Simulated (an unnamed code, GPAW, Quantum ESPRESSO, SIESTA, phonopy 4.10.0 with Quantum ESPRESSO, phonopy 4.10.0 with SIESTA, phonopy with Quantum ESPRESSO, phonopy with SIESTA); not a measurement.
# SrLi (Pm-3m): bases and programs for finite displacements

How far do programs and bases agree on the phonons of SrLi (Pm-3m)?

Program: Quantum ESPRESSO 7.5. Level of theory: DFT LDA, scalar-relativistic, plane waves, JTH PAW pseudopotentials (first level). Results are calculated unless marked as measured.

This is a report of a sequence of runs, with most program output left out.

The structure was built from a prototype and need not be the compound's stable phase.

## (1) The structure

Symmetry: Pm-3m, No. 221, cubic system. The conventional cell has a = 4.164 Å, b = 4.164 Å, c = 4.164 Å, α = 90.00°, β = 90.00°, γ = 90.00°. Nearest to Li lie 8 Sr at 3.61 Å. Nearest to Sr lie 8 Li at 3.61 Å. Farther neighbours are not listed.

## (2) A first look

A cheap run with smearing and empty bands tells whether the crystal has a gap, which sets the smearing width and the k meshes later on.

This step: DFT LDA, scalar-relativistic, plane waves, PAW; PAW set soft_1 (unnamed code).

input.yaml reads:

```yaml
crystal:
  lattice:
    - [4.16401609, 0.0, 0.0]
    - [0.0, 4.16401609, 0.0]
    - [0.0, 0.0, 4.16401609]
  atoms:
    - { symbol: Li, position: [0.0, 0.0, 0.0] }
    - { symbol: Sr, position: [0.5, 0.5, 0.5] }
kpoints:
  mp_grid: { grid: [4, 4, 4] }
hamiltonian:
  xc: lda
  pseudopotentials: { kind: paw, paw: { folder: soft_1 }, xc_functional: pbe }
scf:
  occupations: { method: gaussian, width: 0.1 }
output:
  forces: true
  stress: true
  eigenvalues: true
```

Run with:

```
$ dft run input.yaml --threads 4 --pin off --max-ram 9216MiB --backend cpu --events-out ev --progress --plain --runs-dir out
```

The job ended after 0.76 s (4 threads of Arm Neoverse V2, shared host; peak memory 0.27 GiB).

Numbers from this step:

```yaml
pressure: -0.9440 GPa
volume_per_atom: 36.10 Å³
gap_on_the_k_mesh: 0 eV
```

No gap opens on this mesh, so smearing is kept; the start stands at -0.94 GPa.

## (3) The level's own cell, Quantum ESPRESSO LDA

A level has its own equilibrium cell, which is sought here; levels that aren't relaxed below take the first one's cell. Plane waves with JTH PAW potentials: the basis doesn't move with the atoms and converges with the cutoff.

This step: DFT LDA, scalar-relativistic, plane waves, JTH PAW pseudopotentials (Quantum ESPRESSO 7.5).

relax.py reads:

```python
import os
import numpy as np
from ase.io import read, write
from ase.calculators.espresso import Espresso, EspressoProfile
from ase.constraints import FixSymmetry
from ase.optimize import BFGS
from ase.filters import FrechetCellFilter

def calculator(label):
    return Espresso(profile=EspressoProfile(command='mpirun -n 4 pw.x -nk 4', pseudo_dir=os.path.abspath('pseudo')), directory=label,
                    pseudopotentials={'Li': 'Li.upf', 'Sr': 'Sr.upf'}, kpts=(10, 10, 10),
                    input_data=dict(ecutwfc=68.0, ecutrho=340.0, occupations='smearing', smearing='fd', degauss=0.00735, conv_thr=1e-10,
                                    mixing_beta=0.7, electron_maxstep=200, tprnfor=True, tstress=True))

atoms = read('POSCAR')
atoms.set_constraint(FixSymmetry(atoms, symprec=1e-3))
atoms.calc = calculator('relax')
opt = BFGS(FrechetCellFilter(atoms), trajectory='relax.traj')
if not opt.run(fmax=0.002, steps=80):
    raise RuntimeError('relaxation not converged')
print('cell', atoms.cell.cellpar().round(4), 'volume per atom', round(atoms.get_volume() / len(atoms), 4))
```

POSCAR reads:

```
Li Sr
 1.0000000000000000
     4.1640160899999996    0.0000000000000000    0.0000000000000000
     0.0000000000000000    4.1640160899999996    0.0000000000000000
     0.0000000000000000    0.0000000000000000    4.1640160899999996
 Li  Sr 
   1   1
Direct
  0.0000000000000000  0.0000000000000000  0.0000000000000000
  0.5000000000000000  0.5000000000000000  0.5000000000000000
```

Run with:

```
$ python relax.py
```

The steps of the relaxation:

| step | energy less that of the first step (eV) | volume (Å³) |
| --- | --- | --- |
| 1 | 0.0000 | 72.20 |
| 2 | -0.0008 | 71.99 |
| 3 | -0.0060 | 68.95 |
| 4 | -0.0060 | 69.04 |

| conventional cell, symmetrised | before | after | change |
| --- | --- | --- | --- |
| a (Å) | 4.164 | 4.102 | -1.5 % |
| b (Å) | 4.164 | 4.102 | -1.5 % |
| c (Å) | 4.164 | 4.102 | -1.5 % |
| volume (Å³/atom) | 36.10 | 34.52 | -4.4 % |

Final coordinates:

```
CELL_PARAMETERS angstrom
4.10237 0.00000 0.00000
0.00000 4.10237 0.00000
0.00000 0.00000 4.10237
ATOMIC_POSITIONS crystal
Li 0.00000 0.00000 0.00000
Sr 0.50000 0.50000 0.50000
```

Worked out from the results:

| Property | Result |
| --- | --- |
| volume per atom | 34.52 Å³ |

The cutoff is raised for this step, since the stress converges more slowly than the forces and a low one would shrink the cell.

## (4) Displaced cells, Quantum ESPRESSO LDA (own cell)

Moving one atom of a 2×2×2 supercell by 0.03 Å and reading all forces gives a row of force constants; symmetry keeps the number of cells small.

forces.py reads:

```python
import os
import numpy as np
from ase.io import read, write
from ase.calculators.espresso import Espresso, EspressoProfile
from glob import glob

def calculator(label):
    return Espresso(profile=EspressoProfile(command='mpirun -n 4 pw.x -nk 4', pseudo_dir=os.path.abspath('pseudo')), directory=label,
                    pseudopotentials={'Li': 'Li.upf', 'Sr': 'Sr.upf'}, kpts=(4, 4, 4),
                    input_data=dict(ecutwfc=50.0, ecutrho=250.0, occupations='smearing', smearing='fd', degauss=0.00735, conv_thr=1e-10,
                                    mixing_beta=0.7, electron_maxstep=200, tprnfor=True, tstress=False))

forces = []
for name in sorted(glob('POSCAR-*')):
    atoms = read(name, format='vasp')
    atoms.calc = calculator(name.replace('POSCAR', 'disp'))
    forces.append(atoms.get_forces())
    print(name, 'energy', round(atoms.get_potential_energy(), 6), 'eV  largest force', round(float(abs(forces[-1]).max()), 5), 'eV/A', flush=True)
np.save('forces.npy', np.array(forces))
```

POSCAR reads:

```
Li Sr
 1.0000000000000000
     4.1023719000000014    0.0000000000000000    0.0000000000000000
     0.0000000000000000    4.1023719000000014    0.0000000000000000
     0.0000000000000000    0.0000000000000000    4.1023719000000014
 Li  Sr 
   1   1
Direct
  0.0000000000000000  0.0000000000000000  0.0000000000000000
  0.5000000000000000  0.5000000000000000  0.5000000000000000
```

displace.py reads:

```python
import phonopy
from phonopy.interface.calculator import read_crystal_structure, write_supercells_with_displacements

cell, info = read_crystal_structure('POSCAR', interface_mode='vasp')
ph = phonopy.Phonopy(cell, supercell_matrix=[2, 2, 2], primitive_matrix='P')
ph.generate_displacements(distance=0.03)
write_supercells_with_displacements('vasp', ph.supercell, ph.supercells_with_displacements)
ph.save('phonopy_disp.yaml')
print(len(ph.supercells_with_displacements), 'displaced supercells of', len(ph.supercell), 'atoms')
```

Run with:

```
$ python displace.py
$ python forces.py
```

The largest force components lie between 0.035 and 0.060 eV/Å. The forces are taken at 50 Ry, well under the cutoff of the relaxation, so they carry a larger basis error.

## (5) From forces to phonons, Quantum ESPRESSO LDA (own cell)

Forces over shifts give the constants, symmetry fills in the rest, and the drift of the forces is removed so that the acoustic modes vanish at Γ. Only wavevectors that fit the supercell are exact.

phonons.py reads:

```python
import numpy as np
import phonopy

ph = phonopy.load('phonopy_disp.yaml', produce_fc=False, is_nac=False)
f = np.load('forces.npy')
ph.forces = f - f.mean(axis=1, keepdims=True)
ph.produce_force_constants()
ph.symmetrize_force_constants()
ph.run_mesh([2, 2, 2], is_gamma_center=True)
for q, w, x in zip(ph.mesh.qpoints, ph.mesh.weights, ph.mesh.frequencies):
    print('q', np.round(q, 4), 'weight', w, 'THz', np.round(x, 3))
ph.run_mesh([15, 15, 15], is_gamma_center=True)
ph.run_thermal_properties(temperatures=[100, 300], cutoff_frequency=0.05)
for t, F, S, C in zip(*ph.thermal_properties.thermal_properties):
    print(f'T {t:.0f} K  F {F:.3f} kJ/mol  S {S:.3f} J/K/mol  Cv {C:.3f} J/K/mol')
```

Run with:

```
$ python phonons.py
```

Worked out from the results:

| Quantity | Value |
| --- | --- |
| share of modes beyond 3i cm⁻¹ on the dense interpolated mesh | 0 |
| mean frequency | 140.6 cm⁻¹ |
| Debye temperature (second moment) | 298 K |
| logarithmic mean frequency | 116.2 cm⁻¹ |
| lowest frequency on the path | 0 cm⁻¹ |
| highest optical zone-centre mode (no LO-TO term) | 240.3 cm⁻¹ |
| lowest optical zone-centre mode | 240.3 cm⁻¹ |
| lowest mode on the q mesh (acoustic ones at the zone centre apart) | 53.17 cm⁻¹ |
| zero-point energy per atom | 26.13 meV |
| heat capacity at 300 K | 23.77 J/(mol atoms K) |
| vibrational entropy at 300 K | 40.13 J/(mol atoms K) |

No LO-TO term; unit eigenvectors of the mass-weighted matrix. The modes at Γ (shares of kinetic energy by element, %):

| mode | frequency (cm⁻¹) | symmetry | Li % | Sr % |
| --- | --- | --- | --- | --- |
| 1 | 0.0 | T1u | 7 | 93 |
| 2 | 0.0 | T1u | 7 | 93 |
| 3 | 0.0 | T1u | 7 | 93 |
| 4 | 240.3 | T1u | 93 | 7 |
| 5 | 240.3 | T1u | 93 | 7 |
| 6 | 240.3 | T1u | 93 | 7 |

Displacements in mode 6 (240.3 cm⁻¹), the largest set to 1:
```
Li1  0.00  0.00  1.00
Sr2  0.00  0.00 -0.08
```

Frequencies (cm⁻¹) at each irreducible wavevector; negative means imaginary. Frequencies by wavevector:

```csv
q (fractions),star,mode 1,mode 2,mode 3,mode 4,mode 5,mode 6
0 0 0,1,0,0,0,240.3,240.3,240.3
-0.5 0 0,3,58.64,58.64,84.8,186.4,233.1,233.1
-0.5 -0.5 0,3,53.17,62.83,62.83,196.8,196.8,249.5
-0.5 -0.5 -0.5,1,105.1,105.1,105.1,185.5,185.5,185.5
```

Phonopy, no LO-TO term. Phonon branches along the path, in cm⁻¹:

```
    point  branch 1  branch 2  branch 3  branch 4  branch 5  branch 6
        Γ         0         0         0       240       240       240
  halfway        41        41        54       216       237       237
        X        59        59        85       186       233       233
  halfway        56        61        78       192       215       242
        M        53        63        63       197       197       250
  halfway        40        49        76       210       220       239
        Γ         0         0         0       240       240       240
  halfway        63        63        77       213       218       218
        R       105       105       105       186       186       186
  halfway        64        80        84       191       215       219
        X        59        59        85       186       233       233
jump to R       105       105       105       186       186       186
  halfway        83        85        85       192       192       220
        M        53        63        63       197       197       250
```

The phonon density of states has structure finer than the step of the table below, so its rows give means over 10 cm⁻¹, whole bins alone (the curve runs from -10 to 266 cm⁻¹). Peaks (cm⁻¹: height): Li 197.0: 0.0852, 207.4: 0.0658, 219.6: 0.0586, 235.2: 0.0820; Sr 56.1: 0.0857, 80.4: 0.0918.

Phonopy on the run's constants, 13x13x13 mesh, Gaussian sigma 2.0 cm-1. Phonon density of states against wavenumber; means over each step; values in 1/cm⁻¹/cell:

```
wavenumber (cm⁻¹)       Li       Sr
                0   1.0e-5   1.2e-4
               10   7.4e-5   9.3e-4
               20   2.7e-4  0.00358
               30   5.9e-4  0.00828
               40  0.00107   0.0169
               50  0.00202   0.0461
               60  0.00283   0.0655
               70  0.00230   0.0466
               80  0.00235   0.0728
               90   7.2e-4   0.0200
              100   1.3e-4  0.00671
              110   7.5e-7   2.8e-4
              120        0        0
              130        0        0
              140        0        0
              150        0        0
              160        0        0
              170        0        0
              180   6.5e-4   1.2e-5
              190   0.0412  0.00258
              200   0.0527  0.00353
              210   0.0399  0.00190
              220   0.0432  0.00162
              230   0.0589  0.00165
              240   0.0466  0.00105
              250  0.00439   4.5e-6
              260   2.2e-6        0
```

Harmonic thermodynamic functions per atom, summed by phonopy over a mesh off the zone centre; melting is ignored. Thermodynamic functions:

```csv
T (K),F_vib (meV/atom),S (J/mol-atom/K),C_V (J/mol-atom/K)
0,26.13,0,0
50,24.84,7.059,10.33
100,18.63,16.66,17.47
200,-6.47,30.73,22.47
300,-43.48,40.13,23.77
400,-88.82,47.05,24.27
500,-140.5,52.5,24.51
600,-197.3,56.98,24.64
700,-258.4,60.78,24.72
800,-323.1,64.09,24.77
900,-391.1,67.01,24.81
1000,-461.9,69.62,24.83
```

The lowest mode on the 2×2×2 mesh, acoustic ones at Γ apart, lies at 53 cm⁻¹.

## (6) Forces on displaced supercells, GPAW LDA dzp

Atomic orbitals (dzp) on a grid make a smaller and less complete basis than plane waves.

This step: DFT LDA, scalar-relativistic, numerical atomic orbitals (dzp), GPAW PAW setups (GPAW 26.7.0).

forces.py reads:

```python
import os
import numpy as np
from ase.io import read, write
from gpaw import GPAW, FermiDirac
from glob import glob
from ase.parallel import parprint, world

def calculator(label):
    return GPAW(mode='lcao', basis='dzp', h=0.14, xc='LDA', kpts={'size': (4, 4, 4), 'gamma': True},
                occupations=FermiDirac(0.1), convergence={'density': 1e-7}, maxiter=200, txt=label + '.txt')

forces = []
for name in sorted(glob('POSCAR-*')):
    atoms = read(name, format='vasp')
    atoms.calc = calculator(name.replace('POSCAR', 'disp'))
    forces.append(atoms.get_forces())
    parprint(name, 'energy', round(atoms.get_potential_energy(), 6), 'eV  largest force', round(float(abs(forces[-1]).max()), 5), 'eV/A', flush=True)
if world.rank == 0:
    np.save('forces.npy', np.array(forces))
```

POSCAR is that of step 4.

displace.py is that of step 4.

Run with:

```
$ python displace.py
$ mpirun -n 4 gpaw python forces.py
```

The run was cut off at its time limit.

The time allotted to this level ran out, so this level gives no phonons.

## (7) Forces on displaced supercells, SIESTA LDA DZP

Strictly confined atomic orbitals (DZP) keep the basis small; forces then carry an error of the basis and a ripple from the real-space grid.

This step: DFT LDA, numerical atomic orbitals (DZP), PseudoDojo norm-conserving pseudopotentials converted to PSML (SIESTA 5.4.2).

forces.py reads:

```python
import os
import numpy as np
from ase.io import read, write
from ase.units import Rydberg
from ase.calculators.siesta import Siesta
from ase.calculators.siesta.parameters import Species
from glob import glob

def calculator(label):
    return Siesta(label='siesta', directory=label, command='mpirun -n 4 siesta < PREFIX.fdf > PREFIX.out', xc='PW92', basis_set='DZP',
                  energy_shift=0.01 * Rydberg, mesh_cutoff=800 * Rydberg, spin='non-polarized', pseudo_path=os.path.abspath('pseudo'), symlink_pseudos=True,
                  species=[Species(symbol=e, basis_set='DZP', pseudopotential=e + '.psml') for e in ['Li', 'Sr']],
                  fdf_arguments={'kgrid.MonkhorstPack': ['4 0 0 0.0', '0 4 0 0.0', '0 0 4 0.0'], 'SCF.DM.Tolerance': 1e-6, 'MaxSCFIterations': 200, 'SCF.MustConverge': True,
                                 'ElectronicTemperature': '0.1 eV', 'SCF.Mixer.Weight': 0.2, 'SCF.Mixer.History': 8, 'Diag.ParallelOverK': True, 'PAO.Polarization.NonPerturbative': True,
                                 'Grid.CellSampling': ['0.5 0.5 0.0', '0.5 0.0 0.5', '0.0 0.5 0.5']})

forces = []
for name in sorted(glob('POSCAR-*')):
    atoms = read(name, format='vasp')
    atoms.calc = calculator(name.replace('POSCAR', 'disp'))
    forces.append(atoms.get_forces())
    print(name, 'energy', round(atoms.get_potential_energy(), 6), 'eV  largest force', round(float(abs(forces[-1]).max()), 5), 'eV/A', flush=True)
np.save('forces.npy', np.array(forces))
```

POSCAR is that of step 6.

displace.py is that of step 6.

Run with:

```
$ python displace.py
$ python forces.py
```

Hardware: 4 MPI ranks.

Worked out from the results:

* net force left over, by displaced cell: 0, 0 eV/Å

The largest force components lie between 0.044 and 0.089 eV/Å.

## (8) From forces to phonons, SIESTA LDA DZP

phonons.py is that of step 5.

Run with:

```
$ python phonons.py
```

Worked out from the results:

| Item | Value |
| --- | --- |
| mean frequency | 161 cm⁻¹ |
| Debye temperature (second moment) | 339 K |
| logarithmic mean frequency | 133.9 cm⁻¹ |
| highest optical zone-centre mode (no LO-TO term) | 257.8 cm⁻¹ |
| lowest optical zone-centre mode | 257.8 cm⁻¹ |
| lowest mode on the q mesh (acoustic ones at the zone centre apart) | 44.25 cm⁻¹ |
| zero-point energy per atom | 29.94 meV |
| heat capacity at 300 K | 23.45 J/(mol atoms K) |
| vibrational entropy at 300 K | 36.79 J/(mol atoms K) |

No LO-TO term; unit eigenvectors of the mass-weighted matrix. Modes at Γ, with each element's share of the kinetic energy:

```
mode  frequency (cm⁻¹)  symmetry  Li %  Sr %
   1               0.0       T1u     7    93
   2               0.0       T1u     7    93
   3               0.0       T1u     7    93
   4             257.8       T1u    93     7
   5             257.8       T1u    93     7
   6             257.8       T1u    93     7
```

Frequencies (cm⁻¹) at each irreducible wavevector; negative means imaginary. Frequencies by wavevector:

```csv
q (fractions),star,mode 1,mode 2,mode 3,mode 4,mode 5,mode 6
0 0 0,1,0,0,0,257.8,257.8,257.8
-0.5 0 0,3,60.77,60.77,116,215.6,259.2,259.2
-0.5 -0.5 0,3,44.25,77.31,77.31,238.6,238.6,265.4
-0.5 -0.5 -0.5,1,125.8,125.8,125.8,224.8,224.8,224.8
```

Phonopy, no LO-TO term. The phonon branches at the labelled points (cm⁻¹):

```csv
point,branch 1,branch 2,branch 3,branch 4,branch 5,branch 6
Γ,0,0,0,258,258,258
halfway,43,43,78,239,258,258
X,61,61,116,216,259,259
halfway,53,70,101,227,248,262
M,44,77,77,239,239,265
halfway,49,53,96,236,249,260
Γ,0,0,0,258,258,258
halfway,77,77,90,242,246,246
R,126,126,126,225,225,225
halfway,69,96,104,229,243,251
X,61,61,116,216,259,259
jump to R,126,126,126,225,225,225
halfway,94,103,103,233,233,246
M,44,77,77,239,239,265
```

[end of part 1 of 2]

[Host names and launcher messages were left out of these logs when they were recorded.]

[Logs are printed without paths, hosts, clocks, repeated set-up lines and the standing remarks that a program may print on its own settings, such as how far it seeks lower states.]

[Hosts, paths, dates, database ids (printed as entryN), source tags and the programs' standing remarks are cut or masked in the printed files.]
